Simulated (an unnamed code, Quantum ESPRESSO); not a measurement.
Records of electronic-structure calculations.

Evanescent states of SrO, rock salt type, lattice constant set to 5.274 Å. The structure is cubic, space group Fm-3m (No. 225). Conventional cell: a = 5.274 Å, b = 5.274 Å, c = 5.274 Å, α = 90.00°, β = 90.00°, γ = 90.00°. Sr has 6 O at 2.64 Å nearest. Nearest to O lie 6 Sr at 2.64 Å. Farther neighbours and most contacts between anions are not listed. The calculation used plane-wave DFT, LDA, GBRV ultrasoft pseudopotentials (and 2 further levels or steps) in Quantum ESPRESSO 7.5 and the unnamed code, with cutoff 40 Ry, fixed occupations, nbnd 20, SCF threshold 1.00e-9 Ry, gbrv-lda-1.5 potentials, 6×6×6 k-mesh, mpi ranks 2, pools 2, omp threads 1 in one of its runs. The gap on the SCF mesh is 3.20 eV, the smallest κ at mid-gap among the four k points, at the zone centre is 0.246 Å⁻¹ and the peak of the smallest κ in the stop band at the zone centre is 0.247 Å⁻¹. The peak of the smallest κ in the stop band at (1/2, 0) is 0.427 Å⁻¹. The peak of the smallest κ in the stop band at (1/2, 1/2) is 0.359 Å⁻¹ and the peak of the smallest κ in the stop band at (1/4, 0) is 0.329 Å⁻¹. The energy of the peak at the zone centre, over the highest filled level is 1.68 eV and the peak at the zone centre by the unnamed code is 0.246 Å⁻¹. With a gap of 3.20 eV on the mesh, the smallest κ at mid-gap among the four k points, at the zone centre is 0.246 Å⁻¹ (LDA, GBRV ultrasoft). For a barrier with the Fermi level at mid-gap the slowest state found, at the zone centre, loses a factor of ten in probability every 4.7 Å or so. A semilocal gap is too small, often by a third to a half and by more in narrow-gap crystals, so real barriers decay faster. Spin-orbit coupling is left out; depending on the atoms that carry the levels of interest, it can split and shift them by tens to hundreds of meV.

Wall times in the study that this comes from, which may hold more runs than are used here (LDA, SrO, 4 atoms), on shared hosts:

| program | run | k-mesh | cutoff | hardware | runs | wall time |
| --- | --- | --- | --- | --- | --- | --- |
| unnamed code | SCF and transmission | 6×6×6 | 420 eV | 2 threads of Intel Xeon Platinum 8375C at 2.90GHz (Ice Lake) | 1 | 13 s |

Each time is that of one step. Some steps read the files of earlier runs, which need not all be listed here.

[Hosts, paths, dates, database ids (printed as entryN), source tags and the programs' standing remarks are cut or masked in the printed files.]

[Maps of the electrostatic potential energy from the unnamed code leave out the sawtooth potential of an applied field or a dipole correction, so their vacuum need not be flat; planar profiles and work functions include it.]
